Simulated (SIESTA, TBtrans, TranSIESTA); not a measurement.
**two W(110) faces with their outer planes 3.7 Å apart: electron transport**

Wanted: T(E) and the current-voltage curve of two W(110) faces with their outer planes 3.7 Å apart. The current runs along the third cell vector; the first and last atoms are layers of the leads.

Calculated with SIESTA 5.4.2, TranSIESTA 5.4.2 and TBtrans 5.4.2; PBE, numerical atomic orbitals (SZP), PseudoDojo norm-conserving files converted to PSML; Green functions with half-infinite leads, in the first sound run; inputs show where later runs differ.

## Step 1: The structure

The cell holds 12 atoms: 12 W. Its edges and angles: a = 3.180 Å, b = 2.754 Å, c = 28.435 Å, α = 90.0°, β = 90.0°, γ = 54.7°. Regions: left electrode layer, 4 atoms (4 W); scattering region, 4 atoms (4 W); right electrode layer, 4 atoms (4 W). The structure's axis is c.

Coordinates:

```xyz
12
Lattice="3.1800 0.0000 0.0000 1.5900 2.2486 0.0000 0.0000 0.0000 28.4346" Properties=species:S:1:pos:R:3 pbc="T T T"
W     0.0000    0.0000    1.1243
W     1.5900    0.0000    3.3729
W     0.0000    0.0000    5.6215
W     1.5900    0.0000    7.8701
W     0.0000    0.0000   10.1187
W     1.5900    0.0000   12.3673
W     0.0000    0.0000   16.0673
W     1.5900    0.0000   18.3159
W     0.0000    0.0000   20.5645
W     1.5900    0.0000   22.8131
W     0.0000    0.0000   25.0617
W     1.5900    0.0000   27.3103
```

## Step 2: One principal layer of the lead

First the electrode alone: a periodic run of one principal layer, saved for the self-energies. Its Fermi level is the reference for all that follows.

Contents of ELEC.fdf:

```
SystemLabel ELEC
NumberOfAtoms 4
NumberOfSpecies 1
%block ChemicalSpeciesLabel
  1 74 W
%endblock ChemicalSpeciesLabel
LatticeConstant 1.0 Ang
%block LatticeVectors
  3.180000 0.000000 0.000000
  1.590000 2.248600 0.000000
  0.000000 0.000000 8.994398
%endblock LatticeVectors
AtomicCoordinatesFormat Ang
%block AtomicCoordinatesAndAtomicSpecies
  0.000000 0.000000 1.124300 1
  1.590000 0.000000 3.372899 1
  0.000000 0.000000 5.621499 1
  1.590000 0.000000 7.870098 1
%endblock AtomicCoordinatesAndAtomicSpecies
XC.Functional GGA
XC.Authors PBE
PAO.BasisSize SZP
PAO.EnergyShift 0.01 Ry
PAO.SplitNorm 0.15
Mesh.Cutoff 300 Ry
ElectronicTemperature 300 K
Spin non-polarized
MaxSCFIterations 200
SCF.MustConverge true
SCF.DM.Tolerance 0.0001
SCF.H.Tolerance 0.001 eV
SCF.Mixer.Method Pulay
SCF.Mixer.Weight 0.05
SCF.Mixer.History 10
WriteMullikenPop 1
%block kgrid.MonkhorstPack
  8 0 0 0.0
  0 10 0 0.0
  0 0 12 0.0
%endblock kgrid.MonkhorstPack
Diag.ParallelOverK true
TS.HS.Save true
TS.DE.Save true
```

Command:

```sh
$ OMP_NUM_THREADS=1 mpirun -n 4 siesta ELEC.fdf > main.lead.out
```

Log:

```text
[set-up: chosen lines alone; mixer, timer, moment and ruler lines and repeats of a warning are left out throughout]
                           *  WELCOME TO SIESTA  *
reinit: Reading from file ELEC.fdf
reinit: System Label: ELEC
Semicore shell(s) with  8 electrons included in the valence for W
%block PAO.Basis                 # Define Basis set
# WARNING: This information might be incomplete!
W                     5                    # Species label, number of l-shells
 n=5   0   1                         # n, l, Nzeta
   2.777
   1.000
 n=6   0   1                         # n, l, Nzeta
   6.681
   1.000
 n=5   1   1                         # n, l, Nzeta
   3.293
   1.000
 n=6   1   1                         # n, l, Nzeta
   6.681
   1.000
 n=5   2   1                         # n, l, Nzeta
   5.647
   1.000
%endblock PAO.Basis
siesta: System type = bulk
initatomlists: Number of atoms, orbitals, and projectors:      4    52   128
redata: Spin configuration                          = none
redata: Mesh Cutoff                                 =   300.0000 Ry
redata: Max. number of SCF Iter                     =      200
Total number of electrons:    56.000000
siesta: k-grid: Number of k-points = 529
Attempting to read DM from file... Failed...
InitMesh: MESH = 32 x 30 x 100 = 96000
InitMesh: Mesh cutoff (required, used) =   300.000   341.631 Ry
[...]
iscf     Eharris(eV)        E_KS(eV)     FreeEng(eV)     dDmax    Ef(eV) dHmax(eV)
   scf:    1    -8241.310044    -8251.065122    -8251.067666  1.783796 -1.749571  4.462862
   scf:    2    -8251.352922    -8251.209625    -8251.212201  0.009425 -1.821359  4.169405
   scf:    3    -8252.979791    -8252.234596    -8252.238112  0.121406 -2.802755  0.070809
   scf:    4    -8252.234769    -8252.234942    -8252.238432  0.004418 -2.763552  0.102630
   scf:    5    -8252.235731    -8252.235378    -8252.238891  0.003515 -2.787245  0.005218
   scf:    6    -8252.235373    -8252.235376    -8252.238887  0.000191 -2.785864  0.010542
   scf:    7    -8252.235386    -8252.235381    -8252.238894  0.000194 -2.788235  0.002142
mix: Pulay -- inversion failed, > SVD [rank/size] 4 / 6
   scf:    8    -8252.235381    -8252.235381    -8252.238894  0.000026 -2.788543  0.001020
   scf:    9    -8252.235381    -8252.235381    -8252.238894  0.000003 -2.788588  0.000862
SCF Convergence by DM+H criterion
max |DM_out - DM_in|         :     0.0000034184
max |H_out - H_in|      (eV) :     0.0008622606
SCF cycle converged after 9 iterations
[...]
siesta: E_KS(eV) =            -8252.2354
[...]
Max    0.000009    constrained
[...]
siesta: Final energy (eV):
siesta:  Band Struct. =   -1760.596681
siesta:       Kinetic =    2207.164867
siesta:       Hartree =     881.507677
siesta:         Edftu =       0.000000
siesta:       Eso     =       0.000000
siesta:    Ext. field =       0.000000
siesta:         Exch. =   -1680.251587
siesta:         Corr. =    -122.012317
siesta:     Bulk bias =       0.000000
siesta:   Exch.-corr. =   -1802.263905
siesta:  Ion-electron =   -4490.460292
siesta:       Ion-ion =   -5048.183729
siesta:       Ekinion =       0.000000
siesta: D3 dispersion =       0.000000
siesta:         Total =   -8252.235381
siesta:         Fermi =      -2.788588
[...]
WARNING: BASIS_ENTHALPY and BASIS_HARRIS_ENTHALPY files are deprecated. They will be removed in future releases.
[...]
Mulliken Atomic Populations:
Atom #   charge [q] valence [e]  Species
     1    -0.000000   14.000000  W
     2     0.000000   14.000000  W
     3    -0.000000   14.000000  W
     4     0.000000   14.000000  W
--------------------
 Total     0.000000
[...]
Job completed
Job completed
```

Elapsed: 7.8 s, on 4 MPI ranks of Intel Xeon Platinum 8488C (Sapphire Rapids), shared host; peak memory 0.71 GiB.

This step gave:

| Property | Result |
| --- | --- |
| free energy | -8252.2389 eV |
| Fermi energy | -2.789 eV |
| orbitals | 52 |
| largest coupling past the next principal layer | 0 eV |

SIESTA lists orbital radii in bohr. The longest on the lead's atoms, 6.68 bohr, is 3.54 Å, so two such orbitals overlap up to 7.07 Å; the nearest atoms of layers two apart are 11.35 Å apart. The projectors of the pseudopotentials let the Hamiltonian reach a little farther than the overlap.

The open system couples each principal layer to its neighbours alone. The stored Hamiltonian has no element past the next layer.

## Step 3: The junction at zero bias, case first run

This step: PBE, numerical atomic orbitals (SZP), PseudoDojo norm-conserving files converted to PSML; open system by non-equilibrium Green functions (TranSIESTA 5.4.2).

The scattering region is made self-consistent with the leads attached; the density comes from a contour in the complex plane, and the charge is free to flow in or out.

Contents of DEV.fdf:

```
SystemLabel DEV
NumberOfAtoms 12
NumberOfSpecies 1
%block ChemicalSpeciesLabel
  1 74 W
%endblock ChemicalSpeciesLabel
LatticeConstant 1.0 Ang
%block LatticeVectors
  3.180000 0.000000 0.000000
  1.590000 2.248600 0.000000
  0.000000 0.000000 28.434595
%endblock LatticeVectors
AtomicCoordinatesFormat Ang
%block AtomicCoordinatesAndAtomicSpecies
  0.000000 0.000000 1.124300 1
  1.590000 0.000000 3.372899 1
  0.000000 0.000000 5.621499 1
  1.590000 0.000000 7.870098 1
  0.000000 0.000000 10.118698 1
  1.590000 0.000000 12.367298 1
  0.000000 0.000000 16.067298 1
  1.590000 0.000000 18.315897 1
  0.000000 0.000000 20.564497 1
  1.590000 0.000000 22.813096 1
  0.000000 0.000000 25.061696 1
  1.590000 0.000000 27.310295 1
%endblock AtomicCoordinatesAndAtomicSpecies
XC.Functional GGA
XC.Authors PBE
PAO.BasisSize SZP
PAO.EnergyShift 0.01 Ry
PAO.SplitNorm 0.15
Mesh.Cutoff 300 Ry
ElectronicTemperature 300 K
Spin non-polarized
MaxSCFIterations 200
SCF.MustConverge true
SCF.DM.Tolerance 0.002
SCF.H.Tolerance 0.03 eV
TS.SCF.DM.Tolerance 0.0001
TS.SCF.H.Tolerance 2.205e-04 Ry
SCF.Mixer.Method Pulay
SCF.Mixer.Weight 0.05
SCF.Mixer.History 10
WriteMullikenPop 1
%block kgrid.MonkhorstPack
  8 0 0 0.0
  0 10 0 0.0
  0 0 2 0.0
%endblock kgrid.MonkhorstPack
%block TS.Elecs
  Left
  Right
%endblock TS.Elecs
%block TS.Elec.Left
  HS ELEC.TSHS
  DM-init bulk
  chemical-potential Left
  semi-inf-direction -A3
  electrode-position 1
  bulk true
  Eta 0.0001 eV
  Out-of-core true
  tbt.Out-of-core false
%endblock TS.Elec.Left
%block TS.Elec.Right
  HS ELEC.TSHS
  DM-init bulk
  chemical-potential Right
  semi-inf-direction +A3
  electrode-position end -1
  bulk true
  Eta 0.0001 eV
  Out-of-core true
  tbt.Out-of-core false
%endblock TS.Elec.Right
%block TS.ChemPots
  Left
  Right
%endblock TS.ChemPots
%block TS.ChemPot.Left
  mu V/2
  contour.eq
    begin
      C-Left
      T-Left
    end
%endblock TS.ChemPot.Left
%block TS.Contour.C-Left
  part circle
  from -100.0 eV + V/2 to -10 kT + V/2
  points 40
  method g-legendre
%endblock TS.Contour.C-Left
%block TS.Contour.T-Left
  part tail
  from prev to inf
  points 10
  method g-fermi
%endblock TS.Contour.T-Left
%block TS.ChemPot.Right
  mu -V/2
  contour.eq
    begin
      C-Right
      T-Right
    end
%endblock TS.ChemPot.Right
%block TS.Contour.C-Right
  part circle
  from -100.0 eV - V/2 to -10 kT - V/2
  points 40
  method g-legendre
%endblock TS.Contour.C-Right
%block TS.Contour.T-Right
  part tail
  from prev to inf
  points 10
  method g-fermi
%endblock TS.Contour.T-Right
TS.Elecs.Neglect.Principal true
TS.Contours.Eq.Pole 2.5 eV
%block TS.Contours.nEq
  neq
%endblock TS.Contours.nEq
%block TS.Contour.nEq.neq
  part line
  from -|V|/2 - 5 kT to |V|/2 + 5 kT
  delta 0.02 eV
  method mid-rule
%endblock TS.Contour.nEq.neq
Diag.ParallelOverK true
SaveElectrostaticPotential true
DM.UseSaveDM true
SolutionMethod transiesta
TS.Voltage 0 eV
TS.SCF.dQ.Converge false
TS.Contours.nEq.Eta 0.005 eV
```

Command:

```sh
$ OMP_NUM_THREADS=1 mpirun -n 4 siesta DEV.fdf > main.scf0.out
```

Log:

```text
[set-up: chosen lines alone; mixer, timer, moment and ruler lines and repeats of a warning are left out throughout]
                           *  WELCOME TO SIESTA  *
reinit: Reading from file DEV.fdf
reinit: System Label: DEV
Semicore shell(s) with  8 electrons included in the valence for W
# WARNING: This information might be incomplete!
siesta: System type = bulk
initatomlists: Number of atoms, orbitals, and projectors:     12   156   384
redata: Spin configuration                          = none
redata: Mesh Cutoff                                 =   300.0000 Ry
redata: Max. number of SCF Iter                     =      200
Total number of electrons:   168.000000
siesta: k-grid: Number of k-points = 93
Electrode: Left has very few k-points in the semi-infinite direction, at least 20 is recommended.
ts: Voltage                                         =    0.0000 Volts
ts: Electronic temperature                          =  300.000000 K
ts: Solution method                                 =    BTD
ts:           >> Electrodes <<
ts: >> Left
ts:   Semi-infinite direction for electrode         = negative wrt. E3
ts:   Chemical shift                                =    0.000000 eV
ts:   Electronic temperature                        =  300.000000 K
ts:   Bulk H, S in electrode region                 =    T
ts: >> Right
ts:   Semi-infinite direction for electrode         = positive wrt. E3
ts:   Chemical shift                                =    0.000000 eV
ts:   Electronic temperature                        =  300.000000 K
ts:   Bulk H, S in electrode region                 =    T
ts:            >> Residual contour <<
ts:    Number of poles                              =   16
ts:          >> Equilibrium contour <<
 Left principal cell is perfect!
 Right principal cell is perfect!
Attempting to read DM, EDM from TSDE file... Failed...
Attempting to read DM from file... Failed...
transiesta: Initialization run using siesta
InitMesh: MESH = 32 x 30 x 320 = 307200
InitMesh: Mesh cutoff (required, used) =   300.000   350.032 Ry
[...]
iscf     Eharris(eV)        E_KS(eV)     FreeEng(eV)     dDmax    Ef(eV) dHmax(eV)
   scf:    1   -24716.479253   -24747.313814   -24747.322096  1.784007 -1.875563 24.357318
   scf:    2   -24571.170342   -24698.460858   -24698.474082  0.099160 -1.358396125.573402
   scf:    3   -24764.504151   -24749.374933   -24749.386075  0.063740 -1.809515 26.007871
   scf:    4   -24752.253010   -24751.079371   -24751.089992  0.018542 -1.943374 15.053753
   scf:    5   -24753.624789   -24752.427093   -24752.435991  0.036817 -2.445779 15.292723
   scf:    6   -24754.941889   -24754.007811   -24754.019308  0.063052 -3.485972  4.269553
   scf:    7   -24751.831678   -24753.520843   -24753.533552  0.021247 -3.614277 13.022184
   scf:    8   -24725.831952   -24746.199097   -24746.214664  0.053261 -3.591273 45.218708
   scf:    9   -24751.512493   -24749.006038   -24749.020904  0.006701 -3.613145 36.260121
   scf:   10   -24754.562929   -24754.200990   -24754.213385  0.026759 -3.683025  0.885689
   scf:   11   -24750.285141   -24752.856943   -24752.870406  0.023962 -3.610262 18.939610
   scf:   12   -24754.454824   -24754.206069   -24754.219013  0.019271 -3.670790  2.018801
   scf:   13   -24753.818689   -24754.056709   -24754.069762  0.007846 -3.660615  6.353267
   scf:   14   -24754.273748   -24754.201708   -24754.214798  0.005807 -3.673294  2.319272
   scf:   15   -24754.227631   -24754.221683   -24754.235007  0.001683 -3.676162  0.406293
   scf:   16   -24754.222286   -24754.222266   -24754.235609  0.000362 -3.677204  0.018209
SCF Convergence by DM+H criterion
max |DM_out - DM_in|         :     0.0003622807
max |H_out - H_in|      (eV) :     0.0182087471
SCF cycle converged after 16 iterations
[...]
*  WELCOME TO TRANSIESTA  *
[...]
transiesta: Initializing bulk DM in electrodes.
[...]
transiesta: Charge distribution, target =    168.00000
Total charge                  [Q]  :    167.96679
Device                        [D]  :     54.96453
Left                          [E1] :    54.96476
Left                 / device [C1] :     1.01875
Right                         [E2] :    54.96476
Right                / device [C2] :     1.01875
Other                         [O]  :      1.03524
Excess charge                [dQ]  : -3.32072E-02
ts-q:         D        E1        C1        E2        C2         dQ
ts-q:    55.042    54.965     1.024    54.965     1.026  0.568E-01
[...]
iscf     Eharris(eV)        E_KS(eV)     FreeEng(eV)     dDmax    Ef(eV) dHmax(eV)
ts-scf:    1   -31880.141390   -31879.502772   -31879.502772  0.006329 -3.677204  3.109970
ts-q:    54.623    54.965     0.982    54.965     0.971 -0.459E+00
ts-scf:    2   -31859.855539   -31873.800904   -31873.800904  0.029753 -3.677204 21.826087
ts-q:    54.979    54.965     1.025    54.965     1.022 -0.898E-02
ts-scf:    3   -31883.468961   -31879.248144   -31879.248144  0.024077 -3.677204  0.664692
ts-q:    54.981    54.965     1.023    54.965     1.024 -0.734E-02
ts-scf:    4   -31879.274086   -31879.261490   -31879.261490  0.000890 -3.677204  0.425279
ts-q:    54.985    54.965     1.024    54.965     1.024 -0.170E-02
ts-scf:    5   -31879.388024   -31879.322965   -31879.322965  0.000970 -3.677204  0.108074
ts-q:    54.981    54.965     1.028    54.965     1.027  0.555E-03
ts-scf:    6   -31879.703374   -31879.512331   -31879.512331  0.000837 -3.677204  0.080438
ts-q:    54.978    54.965     1.028    54.965     1.028 -0.341E-03
ts-scf:    7   -31879.624328   -31879.568745   -31879.568745  0.000314 -3.677204  0.055482
ts-q:    54.976    54.965     1.030    54.965     1.030 -0.104E-03
ts-scf:    8   -31879.948290   -31879.758448   -31879.758448  0.001367 -3.677204  0.083232
ts-q:    54.982    54.965     1.028    54.965     1.028  0.357E-02
ts-scf:    9   -31879.671775   -31879.714264   -31879.714264  0.000741 -3.677204  0.325005
ts-q:    54.979    54.965     1.029    54.965     1.029  0.132E-02
ts-scf:   10   -31879.777300   -31879.746800   -31879.746800  0.000478 -3.677204  0.090409
mix: Pulay -- inversion failed, > SVD [rank/size] 6 / 9
ts-q:    54.977    54.965     1.029    54.965     1.029  0.571E-03
ts-scf:   11   -31879.767175   -31879.757311   -31879.757311  0.000158 -3.677204  0.004745
ts-q:    54.977    54.965     1.029    54.965     1.029  0.299E-03
ts-scf:   12   -31879.728978   -31879.743257   -31879.743257  0.000101 -3.677204  0.014174
ts-q:    54.978    54.965     1.029    54.965     1.029  0.125E-02
ts-scf:   13   -31879.752156   -31879.747334   -31879.747334  0.000090 -3.677204  0.046403
ts-q:    54.977    54.965     1.029    54.965     1.029  0.552E-03
ts-scf:   14   -31879.741259   -31879.744587   -31879.744587  0.000077 -3.677204  0.000491
SCF Convergence by DM+H criterion
max |DM_out - DM_in|         :     0.0000768752
max |H_out - H_in|      (eV) :     0.0004905884
     Q(TS) - Q(dev)          :     0.0005517835
SCF cycle converged after 14 iterations
[...]
siesta: E_KS(eV) =           -24754.3750
[...]
Max    0.722936    constrained
[...]
Max    0.722936    constrained
[...]
transiesta: Charge distribution, target =    168.00000
Total charge                  [Q]  :    168.00055
Device                        [D]  :     54.97716
Left                          [E1] :    54.96476
Left                 / device [C1] :     1.02931
Right                         [E2] :    54.96476
Right                / device [C2] :     1.02932
Other                         [O]  :      1.03524
Excess charge                [dQ]  :  5.51784E-04
[...]
siesta: Final energy (eV):
siesta:  Band Struct. =   -5423.050936
siesta:       Kinetic =    6614.190546
siesta:       Hartree =    4786.340420
siesta:         Edftu =       0.000000
siesta:       Eso     =       0.000000
siesta:    Ext. field =       0.000000
siesta:         Exch. =   -5037.208633
siesta:         Corr. =    -364.999977
siesta:     Bulk bias =       0.000000
siesta:   Exch.-corr. =   -5402.208611
siesta:  Ion-electron =  -17895.030444
siesta:       Ion-ion =  -12857.666911
siesta:       Ekinion =       0.000000
siesta: D3 dispersion =       0.000000
siesta:         Total =  -24754.374999
ts:         E-dN  =       0.000000
ts:     Band Stru =   -1802.598821
ts:       Kinetic =    2212.751578
ts:      Ion-elec =  -20618.961063
ts:         Total =  -31879.744587
siesta:         Fermi =      -3.677204
siesta: Atomic forces (eV/Ang):
siesta:      1    0.000000    0.000000    0.005379
siesta:      2    0.000000    0.000000    0.001435
siesta:      3   -0.000000   -0.000000   -0.035499
siesta:      4    0.000000   -0.000000    0.106317
siesta:      5   -0.000000   -0.000000    0.365718
siesta:      6    0.000000    0.000000    0.722927
siesta:      7    0.000000    0.000000   -0.722936
siesta:      8   -0.000000   -0.000000   -0.365693
siesta:      9    0.000000   -0.000000   -0.106331
siesta:     10   -0.000000   -0.000000    0.035492
siesta:     11    0.000000   -0.000000   -0.001432
siesta:     12    0.000000   -0.000000   -0.005376
siesta: ----------------------------------------
siesta:    Tot    0.000000   -0.000000    0.000001
[...]
WARNING: BASIS_ENTHALPY and BASIS_HARRIS_ENTHALPY files are deprecated. They will be removed in future releases.
[...]
Mulliken Atomic Populations:
Atom #   charge [q] valence [e]  Species
     1    -0.000000   14.000000  W
     2     0.000000   14.000000  W
     3     0.000094   13.999906  W
     4     0.002867   13.997133  W
     5    -0.059593   14.059593  W
     6     0.056356   13.943644  W
     7     0.056352   13.943648  W
     8    -0.059588   14.059588  W
     9     0.002864   13.997136  W
    10     0.000094   13.999906  W
    11    -0.000000   14.000000  W
    12     0.000000   14.000000  W
--------------------
 Total    -0.000552
[...]
Job completed
Job completed
```

Run time: 44 s. Hardware: 4 MPI ranks; peak memory 0.88 GiB.

This step gave:

| Item | Value |
| --- | --- |
| orbitals | 156 |
| excess charge of the open region | 5.52e-4 e |

The open region is not held to a fixed charge; it ends 5.5e-4 electron over neutrality, which is small.

(Part 1 of 4 ends here.)

[Logs are printed without paths, hosts, clocks, repeated set-up lines and the standing remarks that a program may print on its own settings, such as how far it seeks lower states.]

[Hosts, paths, dates, database ids (printed as entryN), source tags and the programs' standing remarks are cut or masked in the printed files.]

[The hand estimate by Mott's formula is printed only where it lies within 25 % of the full integral.]
